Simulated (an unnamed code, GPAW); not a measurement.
**Ballistic transport through graphene, current along armchair, 2 cells wide; a Na atom over a ring, cheap and dear**

Aim: T(E), conductance and thermopower of graphene, current along armchair, 2 cells wide; a Na atom over a ring, and what cheaper settings cost in accuracy.

Calculated with GPAW 26.7.0 and the unnamed code; unnamed-code plane waves; Landauer transmission by layers, zero bias; PAW set soft_1, in the first sound run; inputs show where later runs differ.

Report form: the programs' logs are mostly left out.

### Step 1. The structure

The cell holds 65 atoms: 64 C and 1 Na. Its edges and angles: a = 4.920 Å, b = 12.000 Å, c = 34.087 Å, α = 90.0°, β = 90.0°, γ = 90.0°. Regions: left lead, 24 atoms (24 C); channel, 17 atoms (16 C and 1 Na); right lead, 24 atoms (24 C). Vacuum lies along b. The structure is stacked along c, and the current runs across the ab planes.

### Step 2. Plane-wave reference (PBE)

Plane waves give the reference curve, free of the bias of atom-centred orbitals.

File input.yaml:

```yaml
crystal:
  lattice:
    - [4.92, 0.0, 0.0]
    - [0.0, 12.0, 0.0]
    - [0.0, 0.0, 34.086759893]
  atoms:
    - { symbol: C, position: [0.0, 0.5, 0.01041875] }
    - { symbol: C, position: [0.5, 0.5, 0.01041875] }
    - { symbol: C, position: [0.0, 0.5, 0.05208125] }
    - { symbol: C, position: [0.5, 0.5, 0.05208125] }
    - { symbol: C, position: [0.25, 0.5, 0.07291875] }
    - { symbol: C, position: [0.75, 0.5, 0.07291875] }
    - { symbol: C, position: [0.25, 0.5, 0.11458125] }
    - { symbol: C, position: [0.75, 0.5, 0.11458125] }
[... 53 atom lines left out ...]
    - { symbol: C, position: [0.25, 0.5, 0.94791875] }
    - { symbol: C, position: [0.75, 0.5, 0.94791875] }
    - { symbol: C, position: [0.25, 0.5, 0.98958125] }
    - { symbol: C, position: [0.75, 0.5, 0.98958125] }
magnetization:
  spin_polarized: true
kpoints:
  mp_grid: { grid: [9, 1, 2] }
hamiltonian:
  xc: pbe
  pseudopotentials: { kind: paw, paw: { folder: soft_1 } }
scf:
  occupations: { method: fermi_dirac, width: 0.1 }
output:
  transmission: { leads: [[0, 8]], e_range: [-1.5, 1.5], de: 0.075, kmesh: [24, 1] }
  write_potential: true
  write_density: true
  volumetric_format: npy
```

Run with:

```console
$ dft run input.yaml --threads 4 --pin off --max-ram 12288MiB --backend cpu --events-out ev --progress --plain --runs-dir out
```

Run time: 1.5 h. Hardware: 4 threads of Arm Neoverse V1, shared host; peak memory 12 GiB; 5.8 h of CPU time.

Numbers from this step:

```
free energy                                : -17546.1650 eV
smearing term TS                           : 0.1254 eV
total moment                               : 0.3070 μB
absolute magnetization                     : 0.3081 μB
symmetry operations                        : 1
lead level                                 : 0 eV from the Fermi level
transmission at the Fermi level, spin up   : 0.08212
transmission at the Fermi level, spin down : 0.08214
lead channels, spin up                     : 0.08333
lead channels, spin down                   : 0.08333
step of the potential along the lead       : 106.4 meV
offset of the lead                         : 0 Å
slowest decay of the lead                  : 0.0315 Å⁻¹
```

Each spin. The transmission, zone mean by energy, zero at the Fermi level:

| energy (eV) | T, spin up | T, spin down |
| --- | --- | --- |
| -1.50 | 0.390 | 0.391 |
| -1.43 | 0.360 | 0.361 |
| -1.27 | 0.305 | 0.306 |
| -1.20 | 0.280 | 0.280 |
| -1.05 | 0.234 | 0.234 |
| -0.97 | 0.212 | 0.212 |
| -0.90 | 0.193 | 0.193 |
| -0.75 | 0.152 | 0.152 |
| -0.68 | 0.137 | 0.138 |
| -0.60 | 0.120 | 0.120 |
| -0.45 | 0.0826 | 0.0826 |
| -0.38 | 0.0823 | 0.0823 |
| -0.23 | 0.0792 | 0.0792 |
| -0.15 | 0.0827 | 0.0827 |
| -0.07 | 0.0823 | 0.0823 |
| 0.00 | 0.0821 | 0.0821 |
| 0.07 | 0.0831 | 0.0831 |
| 0.15 | 0.215 | 0.215 |
| 0.23 | 0.233 | 0.233 |
| 0.38 | 0.281 | 0.281 |
| 0.45 | 0.354 | 0.354 |
| 0.60 | 0.446 | 0.446 |
| 0.68 | 0.478 | 0.469 |
| 0.75 | 0.521 | 0.521 |
| 0.90 | 0.649 | 0.649 |
| 0.97 | 0.705 | 0.705 |
| 1.05 | 0.729 | 0.729 |
| 1.20 | 0.932 | 0.931 |
| 1.27 | 0.995 | 0.995 |
| 1.43 | 1.27 | 1.27 |
| 1.50 | 1.72 | 1.72 |

Each spin. Table of open channels, zone mean by energy, zero at the Fermi level:

| energy (eV) | channels, spin up | channels, spin down |
| --- | --- | --- |
| -1.50 | 0.75 | 0.75 |
| -1.43 | 0.667 | 0.667 |
| -1.27 | 0.667 | 0.667 |
| -1.20 | 0.583 | 0.583 |
| -1.05 | 0.5 | 0.5 |
| -0.97 | 0.417 | 0.417 |
| -0.90 | 0.417 | 0.417 |
| -0.75 | 0.25 | 0.25 |
| -0.68 | 0.25 | 0.25 |
| -0.60 | 0.25 | 0.25 |
| -0.45 | 0.0833 | 0.0833 |
| -0.38 | 0.0833 | 0.0833 |
| -0.23 | 0.0833 | 0.0833 |
| -0.15 | 0.0833 | 0.0833 |
| -0.07 | 0.0833 | 0.0833 |
| 0.00 | 0.0833 | 0.0833 |
| 0.07 | 0.167 | 0.167 |
| 0.15 | 0.25 | 0.25 |
| 0.23 | 0.25 | 0.25 |
| 0.38 | 0.333 | 0.333 |
| 0.45 | 0.417 | 0.417 |
| 0.60 | 0.5 | 0.5 |
| 0.68 | 0.5 | 0.5 |
| 0.75 | 0.667 | 0.667 |
| 0.90 | 0.667 | 0.667 |
| 0.97 | 0.75 | 0.75 |
| 1.05 | 0.75 | 0.75 |
| 1.20 | 1 | 1 |
| 1.27 | 1.08 | 1.08 |
| 1.43 | 1.5 | 1.5 |
| 1.50 | 2.21 | 2.21 |

At -0.0000 eV from the Fermi level; k in fractions of b1, b2; points that symmetry leaves. k resolved, by row:

| spin | k1 | k2 | weight | t_junction_0 | channels_crystal_0 |
| --- | --- | --- | --- | --- | --- |
| up | 0 | 0 | 0.04167 | 0 | 0 |
| up | 0.04167 | 0 | 0.08333 | 0 | 0 |
| up | 0.08333 | 0 | 0.08333 | 0 | 0 |
| up | 0.125 | 0 | 0.08333 | 0 | 0 |
| up | 0.1667 | 0 | 0.08333 | 0 | 0 |
| up | 0.2083 | 0 | 0.08333 | 0 | 0 |
| up | 0.25 | 0 | 0.08333 | 0 | 0 |
| up | 0.2917 | 0 | 0.08333 | 0 | 0 |
| up | 0.3333 | 0 | 0.08333 | 0.9854 | 1 |
| up | 0.375 | 0 | 0.08333 | 0 | 0 |
| up | 0.4167 | 0 | 0.08333 | 0 | 0 |
| up | 0.4583 | 0 | 0.08333 | 0 | 0 |
| up | 0.5 | 0 | 0.04167 | 0 | 0 |
| dn | 0 | 0 | 0.04167 | 0 | 0 |
| dn | 0.04167 | 0 | 0.08333 | 0 | 0 |
| dn | 0.08333 | 0 | 0.08333 | 0 | 0 |
| dn | 0.125 | 0 | 0.08333 | 0 | 0 |
| dn | 0.1667 | 0 | 0.08333 | 0 | 0 |
| dn | 0.2083 | 0 | 0.08333 | 0 | 0 |
| dn | 0.25 | 0 | 0.08333 | 0 | 0 |
| dn | 0.2917 | 0 | 0.08333 | 0 | 0 |
| dn | 0.3333 | 0 | 0.08333 | 0.9857 | 1 |
| dn | 0.375 | 0 | 0.08333 | 0 | 0 |
| dn | 0.4167 | 0 | 0.08333 | 0 | 0 |
| dn | 0.4583 | 0 | 0.08333 | 0 | 0 |
| dn | 0.5 | 0 | 0.04167 | 0 | 0 |

Crystal 0, spin up, k parallel (0, 0); distinct values, listed up to 1.5 1/Å. Table of Im kz of the slowest decaying states by energy, zero at the Fermi level:

| energy (eV) | decay 1 (Å⁻¹) | decay 2 (Å⁻¹) | decay 3 (Å⁻¹) | decay 4 (Å⁻¹) |
| --- | --- | --- | --- | --- |
| -1.50 | 0.201 | 0.364 | 0.451 | 0.471 |
| -1.35 | 0.208 | 0.377 | 0.464 | 0.480 |
| -1.27 | 0.211 | 0.383 | 0.469 | 0.483 |
| -1.12 | 0.216 | 0.394 | 0.480 | 0.486 |
| -1.05 | 0.218 | 0.4 | 0.485 | 0.487 |
| -0.90 | 0.220 | 0.411 | 0.487 | 0.488 |
| -0.75 | 0.222 | 0.421 | 0.485 | 0.486 |
| -0.68 | 0.222 | 0.425 | 0.483 | 0.484 |
| -0.53 | 0.222 | 0.435 | 0.478 | 0.479 |
| -0.45 | 0.221 | 0.439 | 0.474 | 0.475 |
| -0.30 | 0.219 | 0.448 | 0.466 | 0.467 |
| -0.15 | 0.215 | 0.456 | 0.456 | 0.457 |
| -0.07 | 0.213 | 0.450 | 0.451 | 0.459 |
| 0.00 | 0.211 | 0.444 | 0.444 | 0.463 |
| 0.07 | 0.208 | 0.437 | 0.438 | 0.467 |
| 0.15 | 0.205 | 0.429 | 0.43 | 0.470 |
| 0.30 | 0.197 | 0.413 | 0.413 | 0.477 |
| 0.45 | 0.189 | 0.393 | 0.394 | 0.483 |
| 0.53 | 0.183 | 0.382 | 0.383 | 0.486 |
| 0.68 | 0.172 | 0.358 | 0.359 | 0.492 |
| 0.75 | 0.165 | 0.344 | 0.345 | 0.495 |
| 0.90 | 0.150 | 0.313 | 0.314 | 0.501 |
| 1.05 | 0.132 | 0.275 | 0.276 | 0.506 |
| 1.12 | 0.120 | 0.253 | 0.254 | 0.508 |
| 1.27 | 0.0930 | 0.197 | 0.198 | 0.513 |
| 1.35 | 0.0744 | 0.160 | 0.160 | 0.515 |
| 1.50 | 0.520 | 0.539 | 0.540 | 0.556 |

Crystal 0, spin up, k parallel (0, 0). Table of Re kz of states that move upwards by energy, zero at the Fermi level:

| energy (eV) | channel 1 = channel 2 (Å⁻¹) | channel 3 (Å⁻¹) |
| --- | --- | --- |
| -1.50 | - | - |
| -1.35 | - | - |
| -1.20 | - | - |
| -1.05 | - | - |
| -0.90 | - | - |
| -0.75 | - | - |
| -0.68 | - | - |
| -0.53 | - | - |
| -0.38 | - | - |
| -0.23 | - | - |
| -0.07 | - | - |
| 0.00 | - | - |
| 0.07 | - | - |
| 0.23 | - | - |
| 0.38 | - | - |
| 0.53 | - | - |
| 0.68 | - | - |
| 0.75 | - | - |
| 0.90 | - | - |
| 1.05 | - | - |
| 1.20 | - | - |
| 1.35 | - | - |
| 1.50 | -0.681 | 0.0314 |

Crystal 0, spin dn, k parallel (0, 0); distinct values, listed up to 1.5 1/Å. Table of Im kz of the slowest decaying states by energy, zero at the Fermi level:

| energy (eV) | decay 1 (Å⁻¹) | decay 2 (Å⁻¹) | decay 3 (Å⁻¹) | decay 4 (Å⁻¹) |
| --- | --- | --- | --- | --- |
| -1.50 | 0.201 | 0.364 | 0.451 | 0.471 |
| -1.27 | 0.211 | 0.383 | 0.469 | 0.483 |
| -1.05 | 0.218 | 0.4 | 0.485 | 0.487 |
| -0.82 | 0.221 | 0.416 | 0.486 | 0.487 |
| -0.68 | 0.222 | 0.425 | 0.483 | 0.484 |
| -0.45 | 0.221 | 0.439 | 0.474 | 0.475 |
| -0.23 | 0.217 | 0.452 | 0.461 | 0.462 |
| 0.00 | 0.211 | 0.444 | 0.444 | 0.463 |
| 0.23 | 0.201 | 0.421 | 0.422 | 0.474 |
| 0.45 | 0.189 | 0.393 | 0.394 | 0.483 |
| 0.68 | 0.172 | 0.358 | 0.359 | 0.492 |
| 0.82 | 0.158 | 0.330 | 0.33 | 0.498 |
| 1.05 | 0.132 | 0.275 | 0.276 | 0.506 |
| 1.27 | 0.0930 | 0.197 | 0.198 | 0.513 |
| 1.50 | 0.520 | 0.539 | 0.540 | 0.556 |

Crystal 0, spin dn, k parallel (0, 0). The Re kz of states that move upwards by energy, zero at the Fermi level:

| energy (eV) | channel 1 = channel 2 (Å⁻¹) | channel 3 (Å⁻¹) |
| --- | --- | --- |
| -1.50 | - | - |
| -1.43 | - | - |
| -1.27 | - | - |
| -1.20 | - | - |
| -1.05 | - | - |
| -0.97 | - | - |
| -0.90 | - | - |
| -0.75 | - | - |
| -0.68 | - | - |
| -0.60 | - | - |
| -0.45 | - | - |
| -0.38 | - | - |
| -0.23 | - | - |
| -0.15 | - | - |
| -0.07 | - | - |
| 0.00 | - | - |
| 0.07 | - | - |
| 0.15 | - | - |
| 0.23 | - | - |
| 0.38 | - | - |
| 0.45 | - | - |
| 0.60 | - | - |
| 0.68 | - | - |
| 0.75 | - | - |
| 0.90 | - | - |
| 0.97 | - | - |
| 1.05 | - | - |
| 1.20 | - | - |
| 1.27 | - | - |
| 1.43 | - | - |
| 1.50 | -0.681 | 0.0314 |

The electrostatic potential energy of an electron (with the applied field's), less the Fermi level, planar mean oscillates, so the rows of the table below give means over windows of 2.13 Å about each position, cut where the curve ends. Its first 14 maxima inside the range that stand out by 2 % of the span (Å: eV): 1.1: 2.74, 3.1: 2.73, 5.3: 2.70, 7.4: 2.64, 9.5: 2.54, 11.6: 2.39, 13.8: 2.15, 15.9: 1.71, 18.2: -0.737, 20.3: 1.71, 22.4: 2.15, 24.6: 2.39, 26.7: 2.54, 28.8: 2.64. Its first 14 minima: 2.1: 0.290, 4.3: 0.269, 6.4: 0.223, 8.5: 0.146, 10.7: 0.0254, 12.8: -0.163, 14.9: -0.477, 17.2: -1.32, 19.0: -1.32, 21.3: -0.477, 23.4: -0.163, 25.6: 0.0254, 27.7: 0.146, 29.8: 0.223.

Electrostatic potential energy of an electron (with the applied field's), less the Fermi level, planar mean against z; means over each step:

| z (Å) | electrostatic potential energy of an electron (with the applied field's), less the Fermi level, planar mean (eV) |
| --- | --- |
| 1.06 | 1.31 |
| 3.19 | 1.30 |
| 5.32 | 1.26 |
| 7.46 | 1.20 |
| 9.58 | 1.11 |
| 11.71 | 0.954 |
| 13.84 | 0.710 |
| 15.97 | 0.227 |
| 18.11 | -1.13 |
| 20.23 | 0.224 |
| 22.36 | 0.709 |
| 24.50 | 0.954 |
| 26.62 | 1.11 |
| 28.75 | 1.20 |
| 30.89 | 1.26 |
| 33.02 | 1.36 |

The valence density, planar mean (density) oscillates, so the rows of the table below give means over windows of 2.13 Å about each position, cut where the curve ends. Its first 14 maxima inside the range that stand out by 2 % of the span (Å: e/Å³): 2.1: 0.183, 4.3: 0.183, 6.4: 0.183, 8.5: 0.183, 10.7: 0.183, 12.8: 0.183, 14.9: 0.183, 17.0: 0.187, 18.0: 0.282, 19.2: 0.187, 21.3: 0.183, 23.4: 0.183, 25.6: 0.183, 27.7: 0.183. Its first 14 minima: 1.1: 0.0865, 3.1: 0.0865, 5.3: 0.0865, 7.4: 0.0865, 9.5: 0.0865, 11.6: 0.0865, 13.8: 0.0865, 15.9: 0.0872, 17.5: 0.151, 18.7: 0.151, 20.3: 0.0872, 22.4: 0.0865, 24.6: 0.0865, 26.7: 0.0865.

Valence density, planar mean against z; means over each step:

| z (Å) | density (e/Å³) | rho spin (e/Å³) |
| --- | --- | --- |
| 1.06 | 0.127 | 1.2e-7 |
| 3.19 | 0.127 | 1.3e-7 |
| 5.32 | 0.127 | 1.5e-7 |
| 7.46 | 0.127 | 2.0e-7 |
| 9.58 | 0.127 | 3.0e-7 |
| 11.71 | 0.127 | 9.0e-7 |
| 13.84 | 0.127 | 1.9e-5 |
| 15.97 | 0.129 | 4.5e-4 |
| 18.11 | 0.195 | 0.00150 |
| 20.23 | 0.129 | 4.5e-4 |
| 22.36 | 0.127 | 1.9e-5 |
| 24.50 | 0.127 | 9.1e-7 |
| 26.62 | 0.127 | 3.0e-7 |
| 28.75 | 0.127 | 2.0e-7 |
| 30.89 | 0.127 | 1.5e-7 |
| 33.02 | 0.124 | 1.3e-7 |

T at the Fermi level is 0.0821; the potential still steps by 106 meV from one lead period to the next, more than the program accepts for a lead, so the cell is too short for a firm reference, and the program's own error estimates apply.

(Part 1 of 3 ends here.)

[Logs are printed without paths, hosts, clocks, repeated set-up lines and the standing remarks that a program may print on its own settings, such as how far it seeks lower states.]

[Hosts, paths, dates, database ids (printed as entryN), source tags and the programs' standing remarks are cut or masked in the printed files.]
